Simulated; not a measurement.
# Kohn anomalies in Nb-Al-Nb stack of (111) layers

Does Nb-Al-Nb stack of (111) layers have a Kohn anomaly or a soft branch that a wide smearing hides? The first relaxation steps of the session are not shown, so no cell shown is the starting entry, unless a step says so.

Program: an electronic-structure code. Level of theory: DFT LDA, scalar-relativistic, plane waves, PAW; PAW set soft_1. Results are calculated unless marked as measured.

**1. The cell after earlier relaxation steps**

The cell holds 3 atoms: 2 Nb and 1 Al. Cell: a = 2.736 Å, b = 2.736 Å, c = 33.153 Å, α = 90.0°, β = 90.0°, γ = 120.0°. Vacuum lies along c.

**2. Relaxing tightly for phonons**

Residual forces and stress shift phonon frequencies, so the cell is relaxed again, with tight thresholds and the mesh and smearing of this input. Earlier relaxation steps are not shown.

The input, input.yaml:

```yaml
crystal:
  lattice:
    - [2.7361937172, 0.0, 0.0]
    - [-1.3680968586, 2.3696132688, 0.0]
    - [0.0, 0.0, 33.1530758754]
  atoms:
    - { symbol: Nb, position: [0.0, 0.0, 0.1645862657] }
    - { symbol: Al, position: [0.3333333333, 0.6666666667, 0.2364266299] }
    - { symbol: Nb, position: [0.6666666667, 0.3333333333, 0.3082669941] }
  periodic: [true, true, false]
kpoints:
  mp_grid: { grid: [12, 12, 1] }
hamiltonian:
  xc: lda
  pseudopotentials: { kind: paw, paw: { folder: soft_1 }, xc_functional: pbe }
scf:
  occupations: { method: methfessel_paxton, width: 0.2 }
output:
  forces: true
  stress: true
  eigenvalues: true
  write_density: true
  write_potential: true
  elf: true
  volumetric_format: npy
relax:
  adjacent_minimum: "off"
  f_tol: 0.001
  max_steps: 60
  cell: { stress_2d_tol: 0.002 }
```

The run is started by

```
dft run input.yaml --threads 4 --pin off --max-ram 12288MiB --backend cpu --events-out ev --progress --plain --runs-dir out
```

Numbers of over 12 decimals in the logs are rounded to 6 here.

The program printed:

```text
[the first part of the log is left out]
  E_paw        = -6394.282350  (= ΣΔE_a)
  E_vpaw       = -247.964094  (= ΣTr[D̂ρ^β])
  E_aug_tail   = 0.000083  (compensation charges beyond the density's cutoff)
  E_ewald      = 30970.331278
  E_core_change = 0.907104  (= ΣΔE_core)
  E_smearing   = 0.004467  (= −TS)
  E_closure    = 0.000000  (closes the sum)
  Σ components = -9395.774765   (vs F -9395.774765, Δ=0.00e0)
--- Forces (eV/Å), atoms counted from 1 ---
  atom   1  Nb     0.00000000     0.00000000    -0.00007582
  atom   2  Al    -0.00000000     0.00000000     0.00000000
  atom   3  Nb    -0.00000000    -0.00000000     0.00007582
  max |Σ_I F_I| component: 9.25e-18 eV/Å
--- 2D stress c σ (N/m, compression-positive) ---
       -0.000714      -0.000000      -0.000000
       -0.000000      -0.000714      -0.000000
       -0.000000      -0.000000      -0.000000
  P = ½ c Tr σ = -0.0007 N/m
--- Band table (eV; the first three rows and the last of 19) ---
  k-point 0: bands = ["-60.2097", "-60.2096", "-36.3505", "-36.3446", "-35.2758", "-35.2758", "-35.2758", "-35.2758", "-14.8609", "-10.8911", "-9.7409", "-8.0045", "-5.8969", "-5.4964", "-5.1976", "-5.1976", "-5.1975", "-5.1975", "-1.6796"]
  k-point 1: bands = ["-60.1870", "-60.1869", "-36.3285", "-36.3228", "-35.4176", "-35.4176", "-35.3069", "-35.3069", "-14.6844", "-10.6091", "-9.4189", "-7.8516", "-5.8584", "-5.6081", "-5.4983", "-5.4840", "-4.9184", "-4.9162", "-2.4034"]
  k-point 2: bands = ["-60.1244", "-60.1243", "-36.2678", "-36.2629", "-35.7947", "-35.7946", "-35.3910", "-35.3909", "-14.1691", "-9.9068", "-8.6468", "-7.5282", "-6.0374", "-6.0097", "-5.8869", "-5.8556", "-4.1056", "-4.1000", "-3.2617"]
  k-point 18: bands = ["-59.8141", "-59.8141", "-36.6542", "-36.6536", "-36.6497", "-36.6497", "-35.9681", "-35.9681", "-8.2291", "-8.0475", "-8.0475", "-7.2784", "-5.8550", "-5.8550", "-5.8068", "-5.8023", "-5.5507", "-5.5507", "-2.1627"]
--- Relaxed structure (3 steps of the walk, 3 accepted, 1 SCFs on fresh bases) ---
  F+E_penalty+E_count = -9395.77476539 eV   max|allowed force component| = 7.582e-5 eV/Å   (the final SCF, on the basis selected at the relaxed cell)
  cell:  # Å, volume = 214.8812 Å³
    - [2.735722, 0.0, 0]
    - [-1.367861, 2.369205, 0]
    - [0, 0, 33.1530758754]
  atoms:
    - { symbol: Nb, position: [0, 0, 0.164589] }
    - { symbol: Al, position: [0.333333, 0.666667, 0.236427] }
    - { symbol: Nb, position: [0.666667, 0.333333, 0.308264] }
```

Wall time 7.7 s (4 threads of Arm Neoverse V1, shared host); peak memory 0.51 GiB.

Little changed from the start: no atom moved by 0.005 Å and no cell edge by 0.1 %.

Numbers from this step:

| Quantity | Value |
| --- | --- |
| metallic on mesh | yes |
| gap on the k-mesh | 0 eV |

ELF in the ca plane at fractional y = 0.000, with atoms of Nb within 0.2 Å of it. It is the smooth field of the valence electrons, not physical close to the nuclei.

Ten even steps from '0' (0.00) to '9' (0.73), each cell a mean:
```
00000000111149869637886544444456653100000000
00000000122226898437877654333334543100000000
00000001234333454247767763246422332100000000
00000001245553333467656873367632332100000000
00000001234433333357656873357532332100000000
00000000123224786347877763234323443100000000
00000000111138989537886554333345553100000000
00000000111159639747886444555567753200000000
```
Columns run along c (16.0 Å, from fractional 0.00 to 0.48 of the cell), rows up along a (2.7 Å). Atoms in or near the plane, at fractional coordinates: Nb at (0.16, 0.00).

Electrostatic potential energy in the ca plane at fractional y = 0.000, with atoms of Nb within 0.2 Å of it. With pseudopotentials it is smooth inside the atoms' cores, unlike the true potential.

Ten even steps from '0' (-53 eV) to '9' (0 eV), each cell a mean:
```
99999999999861000378988999888899999999999999
99999999999974102688888898877789999999999999
99999999999987556888766888754578999999999999
99999999999998878888756788642478999999999999
99999999999998767888766788743578999999999999
99999999999985324788877888866789999999999999
99999999999872000488888899888889999999999999
99999999999861000378989999988899999999999999
```
Columns run along c (16.0 Å, from fractional 0.00 to 0.48 of the cell; values clipped at the 3rd and 97th percentile), rows up along a (2.7 Å). Atoms in or near the plane, at fractional coordinates: Nb at (0.16, 0.00).

Valence density in the ca plane at fractional y = 0.000, with atoms of Nb within 0.2 Å of it. It is the smooth field of the valence electrons, not physical close to the nuclei.

Values in e/Å³, 5 rows by 16 columns, each cell a mean:
```
0.0 0.0 0.0 0.0 0.6 4.2 1.1 0.2 0.2 0.2 0.3 0.1 0.0 0.0 0.0 0.0
0.0 0.0 0.0 0.0 0.2 1.0 0.3 0.2 0.2 0.4 0.8 0.1 0.0 0.0 0.0 0.0
0.0 0.0 0.0 0.0 0.1 0.4 0.2 0.2 0.2 0.5 1.2 0.2 0.0 0.0 0.0 0.0
0.0 0.0 0.0 0.0 0.3 2.0 0.5 0.2 0.2 0.3 0.6 0.1 0.0 0.0 0.0 0.0
0.0 0.0 0.0 0.0 0.8 4.8 1.4 0.2 0.2 0.2 0.3 0.1 0.0 0.0 0.0 0.0
```
Columns run along c (16.0 Å, from fractional 0.00 to 0.48 of the cell), rows up along a (2.7 Å). Atoms in or near the plane, at fractional coordinates: Nb at (0.16, 0.00).

**3. Wavevectors along a line: Fermi–Dirac smearing of 0.1 eV**

The smearing blurs the Fermi surface that screens the phonons; a Fermi–Dirac width is an electronic temperature.

The input, input.yaml:

```yaml
crystal:
  lattice:
    - [2.735721829, 0.0, 0.0]
    - [-1.3678609145, 2.3692046016, 0.0]
    - [0.0, 0.0, 33.1530758754]
  atoms:
    - { symbol: Nb, position: [0.0, 0.0, 0.1645891304] }
    - { symbol: Al, position: [0.3333333333, 0.6666666667, 0.2364266299] }
    - { symbol: Nb, position: [0.6666666667, 0.3333333333, 0.3082641294] }
  periodic: [true, true, false]
kpoints:
  mp_grid: { grid: [18, 18, 1] }
hamiltonian:
  xc: lda
  pseudopotentials: { kind: paw, paw: { folder: soft_1 }, xc_functional: pbe }
scf:
  occupations: { method: fermi_dirac, width: 0.1 }
output:
  eigenvalues: true
phonons:
  method: dfpt
  qpoints:
    - [0, 0, 0]
    - [0.166666667, 0.0, 0.0]
    - [0.333333333, 0.0, 0.0]
    - [0.5, 0.0, 0.0]
```

The program printed:

```text
Warning: crystal.symmetry: narrowed to the stabiliser of the run's FFT grids — unitary ops 12 → 6. A phonons.method: dfpt run fills in the rows of the dynamical matrix that it does not solve by its symmetry operations, which is exact only for operations that map its FFT grids onto themselves: filled in by any other, the frequencies could depend on the order in which like atoms are typed, or, by more than the grids' own error, on where the crystal sits among the grids' points. Excluded: 6 operations. The run can therefore solve more perturbations, solve them on more k-points, or both, and cost more. [rest of the remark cut]
The run solves and reports these wavevectors of phonons.qpoints, in the list's order, at another value: [0.166666667, 0.0, 0.0] as [0.166667, 0.0, 0.0], [0.333333333, 0.0, 0.0] as [0.333333, 0.0, 0.0].
[...]
Crystal: 3 atoms, lattice volume = 214.881 Å³
Basis set: ecut = 420 eV, 4209 PW (Γ), exchange–correlation on 40×40×450 points (8 copies of the dense FFT grid, shifted against one another)
Bands: 19, of which v1, the nominal top of the filled ones, is band 15 counted from 1 (14 counted from 0)
Symmetry: 12 space group operations
k-points: 37 of 324 (irreducible under 6 space group operations, time reversal used)
[...]
SCF iter   1: F=—  HF=-9397.706677 eV  |F-HF|=—  |Δ(HF+E_count)|=         —  Δρ=3.62e-2  dr2=1.39e1  ethr=3.10e-3  ⟨swp⟩=14.3  Hψ=6599  notcnv=0
[...]
SCF iter  12: F=-9395.856991 eV  HF=-9395.856991 eV  |F-HF|=1.67e-10  |Δ(HF+E_count)|=  3.49e-10  Δρ=2.05e-8  dr2=6.37e-12  ethr=1.00e-12  ⟨swp⟩=15.3  Hψ=6069  notcnv=0
SCF 1 converged in 12 iterations: F = -9395.856991 eV  dr2 = 6.37e-12
[...]
NSCF: frozen V_eff on 37 k-points
WARN: eigensolver did not converge in 9 slots of this pass, the one above among them; of largest residual over every band (k=0): 1 band(s) unlocked (lowest unlocked band 18, counted from 0; max residual 4.27e-3 eV among the unlocked bands, 4.27e-3 eV over every band); of lowest unlocked band (k=0): band 18
[...]
DFPT response loops at q = (0, 0, 0) (fractional): preconditioner auto → none (partly filled bands, converged f_vac=0.702); β = 0.50; Broyden in place of MSR1
[...]
SCF converged after 12 iterations
Free energy (F): -9395.856991 eV
[...]
Internal energy: -9395.716580 eV  (E = F + TS)
E sigma→0 (E₀):  -9395.786785 eV
Entropy (-TS):   -0.140411 eV (-46.804 meV/atom)
Fermi energy:    -5.643576 eV
[...]
--- Band table (eV; the first three rows and the last of 37) ---
  k-point 0: bands = [... 11 lower, -7.9334, -5.8756, -5.4791, -5.0961, -5.0961, -5.0961, -5.0961, -1.6064]
  k-point 1: bands = [... 11 lower, -7.8634, -5.8548, -5.5245, -5.2378, -5.2331, -4.9718, -4.9704, -1.9915]
  k-point 2: bands = [... 11 lower, -7.6693, -5.8194, -5.6674, -5.5879, -5.5616, -4.6026, -4.5995, -2.6692]
  k-point 36: bands = [... 11 lower, -7.2025, -5.7859, -5.7859, -5.7229, -5.7172, -5.4735, -5.4735, -2.1062]
--- Phonons (Γ-DFPT): 6 representative perturbations + reference (Σ response iterations 33) ---
  ASR residual: 6.520e-4 → 0.000e0 eV/Å²; symmetrization residual: 9.573e-6 eV/Å²
  The last average, over the group as it would stand without the narrowing to the FFT grids, took up to 1.789e-7 eV/Å² of the zone centre's force constants
  ASR residual per site (eV/Å²): 6.52e-4 3.06e-5 6.52e-4
  Γ frequencies (cm⁻¹): 0.00 0.00 0.00 35.63 35.63 129.63 138.49 138.49 306.04
  non-analytic LO–TO correction: not included (Born effective charges unavailable; polar crystals: no LO–TO splitting at Γ)
--- Phonons (arbitrary-q DFPT): 4 explicit q-points ---
  q = [0, 0, 0] (of the zone-centre solve; hermiticity 2.36e-6, symmetrization 7.14e-13, taken by the last average 2.20e-8): -0.00 -0.00 0.00 35.63 35.63 129.63 138.49 138.49 306.04
  q = [0.166667, 0, 0] (6 solved perturbations in 1485 linear systems a pass and spin channel, the states on 324 of 324 k-point pairs; hermiticity 2.03e-6, symmetrization 6.61e-9, taken by the last average 2.13e-7): -54.03 -26.84 27.30 79.67 103.26 130.68 158.44 194.67 302.70
[...]
sum rule: each row above includes the acoustic sum rule's correction from the zone centre's row sums; it moved no ω² by more than (1.38 cm⁻¹)²
```

Run time: 9.1 min. Hardware: 4 threads; peak memory 2.7 GiB; 36 min of CPU time.

Reading the cycles: dr2 is the Hartree energy of the density residual (eV), the measure of convergence; HF is the Harris–Foulkes estimate of the energy, which meets the free energy F at convergence.

Each wavevector solved by linear response. The frequency by |q| along the line; 7 of 9 lines:

```csv
|q| along the line (Å⁻¹),mode 1 (cm⁻¹),mode 2 (cm⁻¹),mode 3 (cm⁻¹),mode 4 (cm⁻¹),mode 5 (cm⁻¹),mode 6 (cm⁻¹),mode 7 (cm⁻¹)
0.000,0,0,0,35.6,35.6,130,138
0.442,-54.0,-26.8,27.3,79.7,103,131,158
0.884,-54.2,13.4,76.8,116,164,174,197
1.326,-33.2,-27.0,97.8,99.3,185,194,215
```

**4. Phonons along a line: Fermi–Dirac smearing of 0.25 eV**

Each wavevector is solved by itself, so no interpolation smooths a dip of the branch.

Edit input.yaml of step 3 so:

```diff
@@ -16,3 +16,3 @@
 scf:
-  occupations: { method: fermi_dirac, width: 0.1 }
+  occupations: { method: fermi_dirac, width: 0.25 }
 output:
```

Wider smearing eases the sum over k-points of a metal but moves the result away from its zero-temperature value.

The program printed:

```text
[...]
band count auto-derived: 21 (N_el = 29.0; filled up to band 15; 19 by the electrons, moments and atoms)
[...]
Crystal: 3 atoms, lattice volume = 214.881 Å³
Basis set: ecut = 420 eV, 4209 PW (Γ), exchange–correlation on 40×40×450 points (8 copies of the dense FFT grid, shifted against one another)
Bands: 21, of which v1, the nominal top of the filled ones, is band 15 counted from 1 (14 counted from 0)
Symmetry: 12 space group operations
k-points: 37 of 324 (irreducible under 6 space group operations, time reversal used)
[...]
SCF iter   1: F=—  HF=-9397.984213 eV  |F-HF|=—  |Δ(HF+E_count)|=         —  Δρ=3.59e-2  dr2=1.29e1  ethr=3.10e-3  ⟨swp⟩=13.6  Hψ=7212  notcnv=0
[...]
SCF iter  12: F=-9396.178537 eV  HF=-9396.178537 eV  |F-HF|=3.64e-12  |Δ(HF+E_count)|=   1.81e-9  Δρ=1.18e-8  dr2=6.21e-13  ethr=1.00e-12  ⟨swp⟩=14.6  Hψ=6321  notcnv=0
SCF 1 converged in 12 iterations: F = -9396.178537 eV  dr2 = 6.21e-13
[...]
SCF converged after 12 iterations
Free energy (F): -9396.178537 eV
[...]
Internal energy: -9395.471142 eV  (E = F + TS)
E sigma→0 (E₀):  -9395.824839 eV
Entropy (-TS):   -0.707395 eV (-235.798 meV/atom)
Fermi energy:    -5.453295 eV
[...]
--- Band table (eV; the first three rows and the last of 37) ---
  k-point 0: bands = [... 11 lower, -7.8317, -5.8237, -5.4317, -4.9604, -4.9604, -4.9603, -4.9603, -1.4967, ... 2 higher]
  k-point 1: bands = [... 11 lower, -7.7610, -5.8019, -5.4741, -5.1022, -5.0977, -4.8360, -4.8346, -1.8849 (-1.8849°), ... 2 higher]
  k-point 2: bands = [... 11 lower, -7.5650, -5.7620, -5.6049, -5.4531, -5.4317, -4.4668, -4.4636, -2.5669, ... 2 higher]
  k-point 36: bands = [... 11 lower, -7.0937, -5.6821, -5.6821, -5.6045, -5.5976, -5.3629, -5.3629, -2.0178, ... 2 higher]
  ° read free of the cell's end (the report's vacuum.weakly_bound_levels)
[...]
ASR residual: 2.107e-3 → 0.000e0 eV/Å²; symmetrization residual: 6.969e-6 eV/Å²
[...]
ASR residual per site (eV/Å²): 2.11e-3 1.10e-5 2.11e-3
  Γ frequencies (cm⁻¹): 0.00 0.00 0.00 43.97 43.97 130.00 140.23 140.23 307.25
[...]
--- Phonons (arbitrary-q DFPT): 4 explicit q-points ---
[...]
```

Run time: 10 min. Hardware: 4 threads; peak memory 2.9 GiB; 41 min of CPU time.

Each wavevector solved by linear response. Table of frequency by |q| along the line; 7 of 9 lines:

```csv
|q| along the line (Å⁻¹),mode 1 (cm⁻¹),mode 2 (cm⁻¹),mode 3 (cm⁻¹),mode 4 (cm⁻¹),mode 5 (cm⁻¹),mode 6 (cm⁻¹),mode 7 (cm⁻¹)
0.000,0,0,0,44.0,44.0,130,140
0.442,-42.7,-17.4,37.1,97.6,111,132,160
0.884,-12.6,39.5,87.2,127,177,191,199
1.326,57.3,62.0,112,119,199,212,218
```

Against step 3 (now smearing width 0.25 eV), the free energy moves by -107.2 meV an atom.

[end of part 1 of 2]

[Logs are printed without paths, hosts, clocks, repeated set-up lines and the standing remarks that a program may print on its own settings, such as how far it seeks lower states.]

[Hosts, paths, dates, database ids (printed as entryN), source tags and the programs' standing remarks are cut or masked in the printed files.]
